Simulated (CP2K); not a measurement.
# Inner-shell spectrum of disiloxane, part 3 of 3

Aim: the absorption lines of gas-phase disiloxane (Si L₂,₃ and O K edges), atom by atom, and how they depend on functional, basis and the core-level correction.

CP2K 2026.2; core excitations of disiloxane by linear-response TDDFT with core-valence separation.

So far. Step 8 (Another basis, Si L₂,₃ edge): The lowest line over the strength cut lies at 100.58 eV, against 100.99 eV (PBEh(45%), aug-pc-1). Step 9 (Another basis, O K edge): Against PBEh(45%) in aug-pc-1, the leading line moves by +0.09 eV, to 530.89 eV; the strength of O2's goes from 0.0214 to 0.0270. The next line of O2 over the strength cut lies 0.24 eV higher, against 0.02.

## 10. A changed run, Si L₂,₃ edge

Level of this step: core excitations by linear-response TDDFT with core-valence separation, all-electron GAPW, PBEh(45%), spin-orbit coupling (CP2K).

In this try the input is made faulty on purpose, to show what that does.

run.inp reads:

```
&GLOBAL
  PROJECT mol
  RUN_TYPE ENERGY
  PRINT_LEVEL LOW
  PREFERRED_DIAG_LIBRARY SCALAPACK
&END GLOBAL
&FORCE_EVAL
  &DFT
    BASIS_SET_FILE_NAME EMSL_BASIS_SETS
    POTENTIAL_FILE_NAME POTENTIAL
    AUTO_BASIS RI_XAS MEDIUM
    CHARGE 0
    &MGRID
      CUTOFF 300
      REL_CUTOFF 50
      NGRIDS 5
    &END MGRID
    &QS
      METHOD GAPW
    &END QS
    &POISSON
      PERIODIC NONE
      PSOLVER WAVELET
    &END POISSON
    &SCF
      SCF_GUESS ATOMIC
      EPS_SCF 1.0E-07
      MAX_SCF 3
    &END SCF
    &RELATIVISTIC
      METHOD ZORA
      ZORA_TYPE MP
      TRANSFORMATION ATOM
    &END RELATIVISTIC
    &XC
      &XC_FUNCTIONAL
        &HYB_GGA_XC_PBEH
          _BETA 0.45
        &END HYB_GGA_XC_PBEH
      &END XC_FUNCTIONAL
      &HF
        FRACTION 0.45
        &MEMORY
          MAX_MEMORY 3600
        &END MEMORY
      &END HF
    &END XC
    &XAS_TDP
      &DONOR_STATES
        DEFINE_EXCITED BY_INDEX
        ATOM_LIST 1
        STATE_TYPES 2p
        N_SEARCH 11
        LOCALIZE
      &END DONOR_STATES
      TAMM_DANCOFF T
      N_EXCITED 16
      EXCITATIONS RCS_SINGLET
      EXCITATIONS RCS_TRIPLET
      SOC
      GRID Si 150 200
      &KERNEL
        RI_REGION 3
        &XC_FUNCTIONAL
          &HYB_GGA_XC_PBEH
            _BETA 0.45
          &END HYB_GGA_XC_PBEH
        &END XC_FUNCTIONAL
        &EXACT_EXCHANGE
          FRACTION 0.45
        &END EXACT_EXCHANGE
      &END KERNEL
    &END XAS_TDP
    &LOCALIZE
    &END LOCALIZE
  &END DFT
  &SUBSYS
    &CELL
      ABC 13 13 13
      PERIODIC NONE
    &END CELL
    &TOPOLOGY
      &CENTER_COORDINATES
      &END CENTER_COORDINATES
    &END TOPOLOGY
    &COORD
      Si    1.515458   -0.320287    0.044571
      O    -0.019996   -0.258495   -0.548677
      Si   -1.519550    0.279505   -0.130451
      H     2.382551   -0.952502   -0.984393
      H     2.007607    1.056094    0.344789
      H     1.555158   -1.126035    1.299530
      H    -1.999199   -0.424248    1.094587
      H    -2.440681    0.000046   -1.263179
      H    -1.481348    1.745923    0.143223
    &END COORD
    &KIND Si
      BASIS_SET aug-pc-1
      POTENTIAL ALL
    &END KIND
    &KIND O
      BASIS_SET aug-pc-1
      POTENTIAL ALL
    &END KIND
    &KIND H
      BASIS_SET aug-pc-1
      POTENTIAL ALL
    &END KIND
  &END SUBSYS
&END FORCE_EVAL
```

Command:

```
$ OMP_NUM_THREADS=2 cp2k.psmp -i run.inp -o run.out
```

Numbers of over 12 decimals in the logs are rounded to 6 here.

Output:

```text
[banner, memory and clock lines left out]
 [... set-up lines ...]
 [... banner ...]
 TOTAL NUMBERS AND MAXIMUM NUMBERS
  Total number of            - Atomic kinds:                                   3
                             - Atoms:                                          9
                             - Shell sets:                                    54
                             - Shells:                                        61
                             - Primitive Cartesian functions:                103
                             - Cartesian basis functions:                    137
                             - Spherical basis functions:                    131
  Maximum angular momentum of the orbital basis functions:                     2
 SCF PARAMETERS         Density guess:                                    ATOMIC
                        max_scf:                                               3
                        max_scf_history:                                       0
                        max_diis:                                              4
                        eps_scf:                                        1.00E-07
                        eps_scf_history:                                0.00E+00
                        eps_diis:                                       1.00E-01
                        eps_eigval:                                     1.00E-05
                        level_shift [a.u.]:                             0.000000
                        Mixing method:                           DIRECT_P_MIXING
                        No outer SCF
 Extrapolation method: initial_guess
 Number of electrons:                                                         42
 Number of occupied orbitals:                                                 21
 Number of molecular orbitals:                                                21
 Number of orbital functions:                                                131
 Number of independent orbital functions:                                    131
 SCF WAVEFUNCTION OPTIMIZATION
  Step     Update method      Time    Convergence         Total energy    Change
     1 P_Mix/Diag. 0.40E+00    8.4     0.30400137      -659.6583003635 -6.60E+02
     2 P_Mix/Diag. 0.40E+00    3.6     0.18338851      -659.4741011079  1.84E-01
     3 P_Mix/Diag. 0.40E+00    2.9     0.11290211      -659.4103042291  6.38E-02
  Leaving inner SCF loop after reaching     3 steps.
  Electronic density on regular grids:        -27.0884471451       14.9115528549
  Core density on regular grids:               42.0000000000       -0.0000000000
  Hard and soft densities (Lebedev):         -108.9295788583      -94.0180267587
  Total Rho_soft + Rho1_hard - Rho1_soft      -41.9999992447
  Total charge density (r-space):               0.0000007553
  Total Rho_soft + Rho0_soft (g-space):         0.0000001752
  Overlap energy of the core charge distribution:               2.19622e-07
  Self energy of the core charge distribution:               -332.693778
  Core Hamiltonian energy:                                   -329.339642
  Hartree energy:                                              87.348978
  Exchange-correlation energy:                                 -7.917928
  Hartree-Fock Exchange energy:                               -22.839547
  GAPW| Exc from hard and soft atomic rho1:                   -21.421725
  GAPW| local Eh = 1 center integrals:                        -32.546662
  Total energy:                                              -659.410304
 *******************************************************************************
 *   ___                                                                       *
 *  /   \                                                                      *
 * [ABORT]                                                                     *
 *  \___/     SCF run NOT converged. To continue the calculation regardless,   *
 *    |             please set the keyword IGNORE_CONVERGENCE_FAILURE.         *
 *  O/|                                                                        *
 * /| |                                                                        *
 * / \                                                            qs_scf.F:702 *
 *******************************************************************************
```

Wall time 18 s (2 threads of Intel Xeon 6975P-C (Granite Rapids), shared host); peak memory 1.3 GiB.

No converged result was reached; the numbers in the log don't describe the system.

The fault put into the input: the SCF is cut at three steps.

## 11. The Si L₂,₃ edge level by level

```
           level  exact exchange (%)  Si1 (eV)
             PBE                   0      95.1
       PBEh(45%)                  45     102.8
PBEh(45%) + GW2X                  45     106.7
```

First maxima of the broadened partial spectra.

## 12. The O K edge level by level

```
           level  exact exchange (%)  O2 (eV)
       PBEh(45%)                  45  530.80*
PBEh(45%) + GW2X                  45  534.92*
```

Leading lines; a star marks one with a weaker line over the strength cut below it.

## 13. What came out

```yaml
o_1s_ionisation_energy_pbeh_45_gw2x: O2 536.64 eV
si_l_edge_leading_lines_pbeh_45_gw2x: Si1 106.24 eV
o_k_edge_leading_lines_pbeh_45_gw2x: O2 534.92 eV
```

What this shows: Lines are vertical, at one geometry, with no vibrational structure. GW2X ionisation energies and lines can be off by 1 to 2 eV either way, and a good line position may hide errors that cancel. Rydberg lines, and the discretised continuum above threshold, depend on the basis and the box.

[Banner, clock and machine lines of the logs are left out without a mark of their own.]

[Logs are printed without paths, hosts, clocks, repeated set-up lines and the standing remarks that a program may print on its own settings, such as how far it seeks lower states.]

[Hosts, paths, dates, database ids (printed as entryN), source tags and the programs' standing remarks are cut or masked in the printed files.]
